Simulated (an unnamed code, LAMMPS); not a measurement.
# Relaxing amorphous 31Ga2O3-69TiO2 (mol %) (116 atoms), part 3 of 3

Wanted: the relaxed structure of amorphous 31Ga2O3-69TiO2 (mol %) (116 atoms) and its electronic structure.

unnamed code; Kohn-Sham DFT, PBE, PAW (set soft_2), plane waves.

The cell: 20 Ga, 22 Ti and 74 O. The quench rate of 20 K/ps far exceeds what a furnace or splat quench reaches. The network of bonds at the start is that of the classical potential that made the cell. Only the Γ point is sampled, in a cell whose shortest periodic width is 11 Å.

So far. Step 4 (Relaxation): The relaxation changed the energy by -58.9 meV/atom, and atoms moved by 0.26 Å r.m.s., 0.78 Å at most.

### Step 6. Single point at the relaxed geometry

The electronic structure is read at the final geometry, in a run of its own.

File input.yaml:

```yaml
crystal:
  lattice:
    - [11.02051, 0.0, 0.0]
    - [0.0, 11.02051, 0.0]
    - [0.0, 0.0, 11.02051]
  atoms:
    - { symbol: Ga, position: [0.75804, 0.78921, 0.47688] }
    - { symbol: Ga, position: [0.55374, 0.34355, 0.22311] }
    - { symbol: Ga, position: [0.36647, 0.22833, 0.08849] }
    - { symbol: Ga, position: [0.07124, 0.79786, 0.54223] }
    - { symbol: Ga, position: [0.6453, 0.57469, 0.342] }
    - { symbol: Ga, position: [0.14213, 0.05136, 0.03228] }
    - { symbol: Ga, position: [0.04147, 0.09635, 0.42733] }
    - { symbol: Ga, position: [0.63927, 0.87931, 0.98456] }
    - { symbol: Ga, position: [0.59809, 0.29425, 0.48899] }
    - { symbol: Ga, position: [0.85682, 0.41656, 0.48862] }
    - { symbol: Ga, position: [0.57213, 0.81142, 0.71901] }
    - { symbol: Ga, position: [0.03346, 0.52708, 0.65807] }
    - { symbol: Ga, position: [0.68433, 0.6196, 0.96146] }
    - { symbol: Ga, position: [0.34822, 0.91001, 0.89258] }
    - { symbol: Ga, position: [0.30712, 0.39559, 0.60574] }
    - { symbol: Ga, position: [0.36393, 0.94299, 0.19547] }
    - { symbol: Ga, position: [0.47794, 0.08249, 0.65434] }
    - { symbol: Ga, position: [0.11191, 0.30623, 0.25471] }
    - { symbol: Ga, position: [0.99114, 0.25941, 0.0056] }
    - { symbol: Ga, position: [0.22409, 0.0027, 0.59769] }
    - { symbol: Ti, position: [0.34986, 0.18208, 0.37627] }
    - { symbol: Ti, position: [0.05036, 0.56663, 0.34087] }
    - { symbol: Ti, position: [0.75918, 0.04832, 0.56095] }
    - { symbol: Ti, position: [0.84282, 0.75496, 0.73248] }
    - { symbol: Ti, position: [0.61045, 0.55117, 0.624] }
    - { symbol: Ti, position: [0.84289, 0.75943, 0.2] }
    - { symbol: Ti, position: [0.34972, 0.48893, 0.34746] }
    - { symbol: Ti, position: [0.12385, 0.79667, 0.81796] }
    - { symbol: Ti, position: [0.88086, 0.01468, 0.84163] }
    - { symbol: Ti, position: [0.12578, 0.59361, 0.0505] }
    - { symbol: Ti, position: [0.84838, 0.23064, 0.27462] }
    - { symbol: Ti, position: [0.31714, 0.67429, 0.64759] }
    - { symbol: Ti, position: [0.04048, 0.24512, 0.69869] }
    - { symbol: Ti, position: [0.42961, 0.67335, 0.07977] }
    - { symbol: Ti, position: [0.65119, 0.99227, 0.22402] }
    - { symbol: Ti, position: [0.44829, 0.84755, 0.4447] }
    - { symbol: Ti, position: [0.61686, 0.15476, 0.94987] }
    - { symbol: Ti, position: [0.80804, 0.38476, 0.81687] }
    - { symbol: Ti, position: [0.38002, 0.48022, 0.89751] }
    - { symbol: Ti, position: [0.85287, 0.48413, 0.12236] }
    - { symbol: Ti, position: [0.1368, 0.83948, 0.27995] }
    - { symbol: Ti, position: [0.31295, 0.1873, 0.82358] }
    - { symbol: O, position: [0.13586, 0.66701, 0.66171] }
    - { symbol: O, position: [0.72626, 0.53735, 0.49152] }
    - { symbol: O, position: [0.50938, 0.137, 0.83232] }
    - { symbol: O, position: [0.98508, 0.53031, 0.49291] }
    - { symbol: O, position: [0.36596, 0.24927, 0.68007] }
    - { symbol: O, position: [0.73443, 0.0195, 0.92335] }
    - { symbol: O, position: [0.7089, 0.75412, 0.85492] }
    - { symbol: O, position: [0.70909, 0.14115, 0.24039] }
    - { symbol: O, position: [0.69578, 0.73095, 0.62494] }
    - { symbol: O, position: [0.88946, 0.12333, 0.50289] }
    - { symbol: O, position: [0.36189, 0.11187, 0.21827] }
    - { symbol: O, position: [0.32891, 0.02285, 0.74107] }
    - { symbol: O, position: [0.32831, 0.50267, 0.74547] }
    - { symbol: O, position: [0.56676, 0.01435, 0.07685] }
    - { symbol: O, position: [0.86181, 0.2992, 0.11458] }
    - { symbol: O, position: [0.40063, 0.61724, 0.22498] }
    - { symbol: O, position: [0.32963, 0.33971, 0.44437] }
    - { symbol: O, position: [0.17961, 0.46554, 0.28791] }
    - { symbol: O, position: [0.34927, 0.32215, 0.93594] }
    - { symbol: O, position: [0.5141, 0.88403, 0.86076] }
    - { symbol: O, position: [0.75148, 0.3082, 0.41513] }
    - { symbol: O, position: [0.52837, 0.7123, 0.4375] }
    - { symbol: O, position: [0.9623, 0.12012, 0.27338] }
    - { symbol: O, position: [0.7234, 0.25689, 0.86719] }
    - { symbol: O, position: [0.13439, 0.39073, 0.64856] }
    - { symbol: O, position: [0.308, 0.84335, 0.32491] }
    - { symbol: O, position: [0.31087, 0.09039, 0.98311] }
    - { symbol: O, position: [0.73059, 0.72179, 0.32349] }
    - { symbol: O, position: [0.35878, 0.06724, 0.49964] }
    - { symbol: O, position: [0.4877, 0.66271, 0.68819] }
    - { symbol: O, position: [0.174, 0.9584, 0.16916] }
    - { symbol: O, position: [0.89544, 0.36919, 0.65115] }
    - { symbol: O, position: [0.11298, 0.89909, 0.67379] }
    - { symbol: O, position: [0.5276, 0.92339, 0.59624] }
    - { symbol: O, position: [0.02162, 0.46695, 0.07963] }
    - { symbol: O, position: [0.07879, 0.66731, 0.91758] }
    [... 32 atom lines left out ...]
    - { symbol: O, position: [0.31553, 0.81208, 0.55822] }
    - { symbol: O, position: [0.69359, 0.46445, 0.20747] }
    - { symbol: O, position: [0.90904, 0.58864, 0.25857] }
    - { symbol: O, position: [0.51986, 0.22605, 0.3563] }
    - { symbol: O, position: [0.11692, 0.14238, 0.58801] }
    - { symbol: O, position: [0.51335, 0.93283, 0.30246] }
kpoints:
  mp_grid: { grid: [1, 1, 1] }
hamiltonian:
  xc: pbe
scf:
  occupations: { method: fixed }
output:
  forces: true
  stress: true
  populations: true
  dos:
    method: { smearing: { sigma: 0.1 } }
    de: 0.1
    projected: { site_lists: { Ga: [Ga], O: [O], Ti: [Ti] } }
  eigenvalues: true
  write_density: true
  write_potential: true
  volumetric_format: npy
```

Started as:

```
$ dft run input.yaml --threads 4 --pin off --max-ram 8192MiB --backend cpu --events-out ev --progress --plain --runs-dir out
```

Numbers of over 12 decimals in the logs are rounded to 6 here.

Output:

```text
[...]
Crystal: 116 atoms, lattice volume = 1338.459 Å³
Basis set: ecut = 420 eV, 26145 PW (Γ), exchange–correlation on 150×150×150 points (8 copies of the dense FFT grid, shifted against one another)
Bands: 600, of which v1, the nominal top of the filled ones, is band 484 counted from 1 (483 counted from 0)
Symmetry: 1 space group operations
[...]
k-points: 1
[...]
SCF iter   1: F=—  HF=-172736.831994 eV  |F-HF|=—  |Δ(HF+E_count)|=         —  Δρ=4.32e-3  dr2=2.54e-1  ethr=1.77e-3  ⟨swp⟩=4.0  Hψ=2004  notcnv=0  defer=109
[...]
SCF iter  12: F=-172736.810183 eV  HF=-172736.810183 eV  |F-HF|=8.59e-9  |Δ(HF+E_count)|=   1.07e-7  Δρ=2.08e-6  dr2=7.45e-8  ethr=1.03e-11  ⟨swp⟩=15.0  Hψ=4338  notcnv=0
SCF 1 converged in 12 iterations: F = -172736.810183 eV  dr2 = 7.45e-8
[...]
SCF converged after 12 iterations
Free energy (F): -172736.810183 eV
[...]
Internal energy: -172736.810183 eV  (E = F + TS)
E sigma→0 (E₀):  -172736.810183 eV
Fermi energy:    7.256219 eV
[...]
--- Forces (eV/Å), atoms counted from 1 ---
  atom   1  Ga    -0.00218552    -0.01342000    -0.00591546
  atom   2  Ga     0.02960327     0.00450759     0.01550178
  atom   3  Ga    -0.02287194     0.00963902    -0.01915683
  atom   4  Ga    -0.01261639     0.00290915    -0.00202545
  atom   5  Ga     0.00691296    -0.00725226    -0.01227705
  atom   6  Ga    -0.00190142    -0.01005388     0.02410975
  atom   7  Ga    -0.00519748     0.01406914    -0.00720936
  atom   8  Ga     0.00141086    -0.00641853     0.00024891
  atom   9  Ga    -0.00831675     0.02028877     0.00471378
  atom  10  Ga    -0.00269913     0.01182131     0.00989597
  atom  11  Ga     0.01511051     0.00577226     0.00885487
  atom  12  Ga     0.00223593     0.00386388    -0.00172872
  atom  13  Ga    -0.00181517    -0.00112002    -0.01117344
  atom  14  Ga     0.01656170     0.00392611     0.01625869
[...]
atom 115  O     -0.00155674    -0.00273759     0.00168683
  atom 116  O     -0.00176629     0.00165140    -0.00048061
  max |Σ_I F_I| component: 1.03e-4 eV/Å
--- Stress (GPa, compression-positive) ---
        3.895081       0.452362       0.998578
        0.452362       1.970067      -0.693952
        0.998578      -0.693952       1.602530
  P = ⅓ Tr σ = 2.4892 GPa (24.892 kbar)
--- Band table (eV) ---
[...]
--- Löwdin populations: 116 sites ---
  site symbol       q [e]
     0     Ga     12.0423
     1     Ga     12.0151
     2     Ga     12.0507
[...]
115      O      6.6580
  spilling = 0.003467 (of n_electrons = 968.000000)
```

Wall time 13 s (4 threads of AMD EPYC 9R45, shared host); peak memory 2.4 GiB.

Read from the output:

| Item | Value |
| --- | --- |
| free energy | -172736.8102 eV |
| free energy per atom | -1489.1104 eV/atom |
| SCF cycles | 12 |
| pressure | 2.489 GPa |
| r.m.s. force component | 0.00857 eV/Å |
| longest force | 0.03833 eV/Å |
| Fermi energy | 7.256 eV |
| gap (highest filled to lowest empty level) | 2.632 eV |
| spilling of the projection | 0.003467 |

Löwdin charges by element and coordination (they lack the spilled electrons, 0.029 e an atom on average):

| element | coordination | atoms | mean charge (e) | spread | least | most |
| --- | --- | --- | --- | --- | --- | --- |
| Ga | all | 20 | 0.965 | 0.018 | 0.934 | 1.02 |
| Ga | 4 | 4 | 0.964 | 0.0101 | 0.958 | 0.982 |
| Ga | 5 | 12 | 0.966 | 0.0201 | 0.943 | 1.02 |
| Ga | 6 | 4 | 0.962 | 0.0168 | 0.934 | 0.979 |
| O | all | 74 | -0.630 | 0.0413 | -0.721 | -0.531 |
| O | 2 | 14 | -0.571 | 0.0265 | -0.628 | -0.531 |
| O | 3 | 52 | -0.639 | 0.0283 | -0.719 | -0.574 |
| O | 4 | 8 | -0.675 | 0.0262 | -0.721 | -0.633 |
| Ti | all | 22 | 1.39 | 0.0288 | 1.31 | 1.46 |
| Ti | 4 | 3 | 1.36 | 0.032 | 1.31 | 1.39 |
| Ti | 5 | 10 | 1.39 | 0.0236 | 1.36 | 1.44 |
| Ti | 6 | 9 | 1.41 | 0.0202 | 1.38 | 1.46 |

States in the cell by windows of 1 eV, zero at the Fermi level; the larger projections on atomic orbitals stand beside the total:

| from (eV) | to (eV) | total | O p | Ti d | Ga d |
| --- | --- | --- | --- | --- | --- |
| -14 | -13 | 88.8 | 1.3 | 0.1 | 86.5 |
| -13 | -12 | 111.1 | 1.5 | 0.3 | 103.5 |
| -12 | -7 | 0.0 | 0.0 | 0.0 | 0.0 |
| -7 | -6 | 16.6 | 10.0 | 1.0 | 0.1 |
| -6 | -5 | 23.3 | 14.5 | 1.6 | 0.2 |
| -5 | -4 | 55.3 | 39.5 | 7.7 | 0.3 |
| -4 | -3 | 87.6 | 65.4 | 13.6 | 0.5 |
| -3 | -2 | 88.8 | 71.9 | 10.4 | 0.6 |
| -2 | -1 | 100.1 | 87.6 | 7.5 | 0.7 |
| -1 | 0 | 71.0 | 66.0 | 3.0 | 0.4 |
| 0 | 1 | 1.2 | 1.1 | 0.1 | 0.0 |
| 1 | 2 | 0.0 | 0.0 | 0.0 | 0.0 |
| 2 | 3 | 19.4 | 1.8 | 16.1 | 0.0 |
| 3 | 4 | 74.0 | 10.1 | 57.8 | 0.0 |
| 4 | 5 | 62.0 | 11.9 | 41.1 | 0.0 |

With fixed occupations the program's Fermi level is the highest filled level; weight inside the gap is the broadening of levels at its edges.

Between -26 and -14 eV lie 148 more states.

The stored curve holds about 792 of the 968 electrons; the rest, give or take the few that broadening carries across the Fermi level, lie in deeper levels below its range.

The levels nearest the highest filled one (over half full), pooled over k-points and spins:

| level less the highest filled one (eV) | occupation |
| --- | --- |
| -0.321 | 2 |
| -0.274 | 2 |
| -0.239 | 2 |
| -0.186 | 2 |
| -0.0335 | 2 |
| 0 | 2 |
| 2.63 | 0 |
| 2.75 | 0 |
| 2.78 | 0 |
| 2.82 | 0 |
| 2.87 | 0 |
| 2.89 | 0 |

Mean Löwdin charges: Ga +0.96, O -0.63, Ti +1.39 e (they miss 0.35 % of the electrons, so they add up to more than the cell's charge). The largest share in the top eV of filled states is O p (94 % of the projected weight), and in the lowest eV of empty states Ti d (82 % of the projected weight).

A closer look about O65, which has 2 bonded neighbours where the commonest count for O is 3: 13 atoms, nearest first, numbered in the order of the input, with positions taken from that point.

| atom | x | y | z | distance (Å) | bonds | Löwdin charge (e) |
| --- | --- | --- | --- | --- | --- | --- |
| O65 | 0.00 | 0.00 | 0.00 | 0.00 | 2 | -0.53 |
| Ti31 | -1.26 | 1.22 | 0.01 | 1.75 | 5 | 1.36 |
| Ga7 | 0.87 | -0.26 | 1.70 | 1.93 | 5 | 0.97 |
| O109 | 2.35 | 0.76 | 0.93 | 2.64 | 3 | -0.65 |
| Ga18 | 1.65 | 2.05 | -0.21 | 2.64 | 4 | 0.96 |
| O52 | -0.80 | 0.04 | 2.53 | 2.65 | 2 | -0.62 |
| O82 | 0.02 | 2.65 | 0.61 | 2.72 | 4 | -0.72 |
| O50 | -2.79 | 0.23 | -0.36 | 2.82 | 2 | -0.57 |
| O57 | -1.11 | 1.97 | -1.75 | 2.86 | 3 | -0.65 |
| O89 | 1.91 | 1.29 | -1.93 | 3.00 | 3 | -0.65 |
| O81 | 0.02 | -3.06 | -0.09 | 3.06 | 2 | -0.58 |
| O73 | 2.33 | -1.78 | -1.15 | 3.15 | 3 | -0.60 |
| O94 | 1.66 | -1.97 | 1.82 | 3.16 | 4 | -0.67 |

The column of bonds counts only the pairs O-Ti within 2.64 Å, O-Ga within 2.43 Å; other neighbours, such as metal atoms beside each other in a compound, aren't counted, and periodic images can show an atom twice.

### Step 7. Summary of results

```yaml
energy_change_in_the_relaxation: -58.91 meV/atom
r_m_s_displacement: 0.2584 Å
largest_displacement: 0.7777 Å
free_energy_per_atom: -1489.1104 eV/atom
pressure: 2.489 GPa
r_m_s_force_component: 0.00857 eV/Å
spacing_of_highest_filled_and_lowest_empty_level: 2.632 eV
wall_time_of_the_3_dft_runs: 1.9 min
```

In words: Relaxation lowers the energy by 58.9 meV/atom and moves atoms by 0.26 Å r.m.s.; the r.m.s. force component goes from 0.71 to 0.0086 eV/Å. By the final cutoffs 13 of 223 bonded pairs parted and 6 joined. From the first step to the last the energy fell by 6.834 eV, and the largest move was 0.78 Å (O74). The O-Ga bonds change most in mean length: from 2.055 Å (spread 0.128) to 1.972 Å (spread 0.113), and their number from 108 to 100. Counting bonds as in the table, 60 % of Ga atoms have 5, 70 % of O atoms have 3 and 45 % of Ti atoms have 5 bonded neighbours. Counting bonds to Ga alone, not to Ti, 38 % of the oxygens join two of these atoms and 35 % one; 8 % join three; 19 % join none. Between filled and empty levels lie 2.63 eV (at Γ alone); a semilocal functional tends to put such gaps too low. In a disordered cell it changes from sample to sample, and tail or defect levels can set it.

**Limits.** The network of bonds at the start is that of the classical potential that made the cell; in DFT 13 of its 223 bonded pairs passed out of the cutoffs and 6 came within them. The pressure of 2.5 GPa says that the cell would expand at this level of theory.

[Logs are printed without paths, hosts, clocks, repeated set-up lines and the standing remarks that a program may print on its own settings, such as how far it seeks lower states.]

[Hosts, paths, dates, database ids (printed as entryN), source tags and the programs' standing remarks are cut or masked in the printed files.]
